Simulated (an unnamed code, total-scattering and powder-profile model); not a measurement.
# Reading a pair distribution function

The sample is crystalline NaLiMnO2. Simulated PDF in the usual small-box form: Gaussian pair peaks weighted by bi bj/⟨b⟩² (atomic numbers for X-rays), the baseline −4πρ₀r, resolution damping and a Fourier cut at Qmax. Settings: X-ray weights (bi = Z), Uiso Mn 0.0063, Na 0.0078, O 0.0067, Li 0.0088 Å², Qmax 24 Å⁻¹, Qdamp 0.04 Å⁻¹, Qbroad 0.01 Å⁻¹, δ₂ 1 Å², r up to 20.0 Å.

```tsv
r (Å)	G (Å⁻²)
0.90	-0.98
1.10	-1.21
1.20	-1.32
1.40	-1.52
1.50	-1.67
1.70	-1.77
1.80	-1.48
2.00	2.46
2.20	-0.51
2.30	-1.71
2.50	0.70
2.60	0.12
2.80	-2.41
3.00	-0.24
3.10	0.55
3.30	6.48
3.40	4.55
3.60	-2.89
3.70	-1.79
3.90	3.16
4.10	0.66
4.20	-0.92
4.40	-2.63
4.50	-1.87
4.70	-2.22
4.80	-3.02
5.00	-1.99
5.20	2.87
5.30	1.54
5.50	-0.09
5.60	1.43
5.80	2.67
6.00	-1.07
6.10	-1.04
6.30	-3.22
6.40	-3.81
6.60	1.95
6.70	6.01
6.90	5.86
7.10	0.20
7.20	-1.30
7.40	-4.18
7.50	-5.29
7.70	-0.94
7.90	-2.51
8.00	-3.66
8.20	1.05
8.30	2.92
8.50	2.00
8.60	2.12
8.80	6.44
9.00	3.99
9.10	0.28
9.30	-5.08
9.40	-5.77
9.60	-1.71
9.70	0.12
9.90	-2.48
10.10	-2.41
10.20	-0.25
10.40	0.75
10.50	3.40
10.70	7.50
10.90	-1.09
11.00	-4.33
11.20	-5.08
11.30	-3.35
11.50	0.65
11.60	2.10
11.80	2.94
```

**Question.** Assign the peaks at low r and give the coordination.

| maximum (Å) | G (Å⁻²) | heaviest pairs near it |
| --- | --- | --- |
| 2.04 | 2.7 | Mn–O 1.982 to 2.070 Å, 4 per Mn on average |
| 2.51 | 0.7 | Na–O 2.485 to 2.493 Å, 6 per Na on average; Mn–Li 2.611 Å, 3 per Mn on average; Na–Li 2.625 Å, 3 per Na on average |
| 3.32 | 6.6 | Mn–Mn 3.324 Å, 6 per Mn on average; O–O 3.324 Å, 6 per O on average; Na–Na 3.324 Å, 6 per Na on average |
| 3.92 | 3.3 | Mn–O 3.870 to 3.946 Å, 10 per Mn on average; Mn–Na 4.045 Å, 3 per Mn on average |

Weights bi bj/⟨b⟩² an atom pair: Mn–Mn 5.17, Mn–Na 2.27, Mn–O 1.65, Mn–Li 0.62, Na–Na 1.00, Na–O 0.73, Na–Li 0.27, O–O 0.53, O–Li 0.20, Li–Li 0.07.

Further pairs under 3.3 Å, not among the heaviest above: O–Li 1.931 Å, 1.5 per O; O–Li 2.545 Å, 0.5 per O; Mn–Na 3.047 Å, 3 per Mn.

Below the shortest distance G follows −4πρ₀r with ρ₀ = 0.0881 Å⁻³, a slope of -1.108 Å⁻³. The cut at Qmax adds ripples of period 2π/Qmax = 0.26 Å.

The structure:

Space group P3m1 (no. 156), a = 3.3243 Å, c = 5.9272 Å.

| site | atom | x | y | z |
| --- | --- | --- | --- | --- |
| 1a | Mn | 0 | 0 | 0.3798 |
| 1b | Na | 1/3 | 2/3 | 0.9805 |
| 1a | O | 0 | 0 | 0.7141 |
| 1c | O | 2/3 | 1/3 | 0.2489 |
| 1c | Li | 2/3 | 1/3 | 0.6784 |

A made-up structure: cell and coordinates come from a PBEsol relaxation of a made-up starting structure.

Cost of the run (unnamed code, cell relaxation, PBEsol, spin-polarised, NaLiMnO2, 5 atoms, k-mesh 10×10×5, cutoff 420 eV): 53 s of wall time on 4 threads of Arm Neoverse V2, shared host.

[Logs are printed without paths, hosts, clocks, repeated set-up lines and the standing remarks that a program may print on its own settings, such as how far it seeks lower states.]

[A formula made up here can match a known compound.]
